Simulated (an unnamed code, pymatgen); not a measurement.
**Indexing a powder pattern**

A single-phase powder gives the lines below with Cu Kα (mean) X-rays, λ = 1.54184 Å. Its formula is Li3Cr. Its calculated density is 2.20 g/cm³.

Calculated pattern (pymatgen): kinematic powder X-ray diffraction, neutral independent atoms without anomalous dispersion, Lorentz-polarisation factor of an unpolarised beam without monochromator, isotropic B of 1.54 Å² (Cr) and 1.88 Å² (Li). Listed are the 25 strongest lines between 5° and 80°.

| 2θ (°) | d (Å) | I |
| --- | --- | --- |
| 9.103 | 9.7145 | 100.0 |
| 18.265 | 4.8572 | 20.4 |
| 27.546 | 3.2382 | 6.2 |
| 37.015 | 2.4286 | 5.6 |
| 38.944 | 2.3127 | 4.9 |
| 40.078 | 2.2498 | 8.5 |
| 43.332 | 2.0881 | 13.6 |
| 45.426 | 1.9966 | 2.9 |
| 46.430 | 1.9557 | 2.8 |
| 46.755 | 1.9429 | 1.6 |
| 48.363 | 1.8820 | 5.1 |
| 49.349 | 1.8467 | 2.1 |
| 53.951 | 1.6995 | 1.3 |
| 54.813 | 1.6748 | 2.9 |
| 56.868 | 1.6191 | 0.7 |
| 59.980 | 1.5423 | 2.0 |
| 62.427 | 1.4876 | 1.3 |
| 65.843 | 1.4185 | 0.7 |
| 66.632 | 1.4036 | 0.7 |
| 67.235 | 1.3924 | 0.8 |
| 68.970 | 1.3616 | 0.6 |
| 71.075 | 1.3264 | 2.0 |
| 72.790 | 1.2993 | 0.4 |
| 75.617 | 1.2576 | 0.4 |
| 78.012 | 1.2248 | 0.7 |

Q: What are the crystal system, the lattice parameters and the possible space groups?

The lines index on orthorhombic axes, where 1/d² = h²/a² + k²/b² + l²/c². Least squares over the listed lines gives 1/a² = 0.124253, 1/b² = 0.062712 and 1/c² = 0.010596 Å⁻².

| 2θ (°) | 1/d² obs | hkl | 1/d² calc |
| --- | --- | --- | --- |
| 9.103 | 0.01060 | 001 | 0.01060 |
| 18.265 | 0.04239 | 002 | 0.04239 |
| 27.546 | 0.09537 | 003 | 0.09537 |
| 37.015 | 0.16954 | 004 | 0.16954 |
| 38.944 | 0.18697 | 110 | 0.18697 |
| 40.078 | 0.19756 | 111 | 0.19756 |
| 43.332 | 0.22935 | 112 | 0.22935 |
| 45.426 | 0.25085 | 020 | 0.25085 |
| 46.430 | 0.26144 | 021 | 0.26145 |
| 46.755 | 0.26491 | 005 | 0.26491 |
| 48.363 | 0.28233 | 113 | 0.28233 |
| 49.349 | 0.29324 | 022 | 0.29323 |
| 53.951 | 0.34621 | 023 | 0.34622 |
| 54.813 | 0.35650 | 114 | 0.35651 |
| 56.868 | 0.38147 | 006 | 0.38147 |
| 59.980 | 0.42040 | 024 | 0.42039 |
| 62.427 | 0.45188 | 115 | 0.45188 |
| 65.843 | 0.49701 | 200 | 0.49701 |
| 66.632 | 0.50761 | 201 | 0.50761 |
| 67.235 | 0.51576 | 025 | 0.51576 |
| 68.970 | 0.53939 | 202 | 0.53940 |
| 71.075 | 0.56844 | 116 | 0.56844 |
| 72.790 | 0.59238 | 203 | 0.59238 |
| 75.617 | 0.63232 | 026 | 0.63232 |
| 78.012 | 0.66656 | 204 | 0.66656 |

Cell: a = 2.8369 Å, b = 3.9932 Å, c = 9.7145 Å; volume 110.0 Å³. The axes may be named in another order, which changes the symbols below.

All indices obey h+k=2n, so the lattice is C-centred (C). The space group sets no further condition on zones or rows. Absences alone leave C222, Cmm2, C2mm, Cm2m and Cmmm; intensities must choose among them.

Z = ρV/(1.6605 M) = 2.20 × 110.0/(1.6605 × 72.82) = 2.00, so Z = 2.

The pattern was computed from this structure, Li3Cr, Cmmm (no. 65):

| site | atom | x | y | z |
| --- | --- | --- | --- | --- |
| 2a | Cr | 0 | 0 | 0 |
| 4l | Li | 1/2 | 0 | 0.2341 |
| 2d | Li | 0 | 0 | 1/2 |

The structure is made up (other elements in a known structure type) and was relaxed with DFT (PBEsol) in that symmetry; it need not be stable.

Measured cost of the runs behind these results (Li3Cr), all on 4 threads of Intel Xeon Platinum 8259CL at 2.50GHz (Skylake/Cascade Lake), shared host:

| program | run | level | atoms | k-mesh | cutoff | wall time |
| --- | --- | --- | --- | --- | --- | --- |
| pymatgen | X-ray powder pattern | – | – | – | – | 1.6 s |
| unnamed code | cell relaxation | PBEsol, spin-polarised | 4 | 11×11×3 | 420 eV | 36 s |

[A formula made up here can match a known compound.]
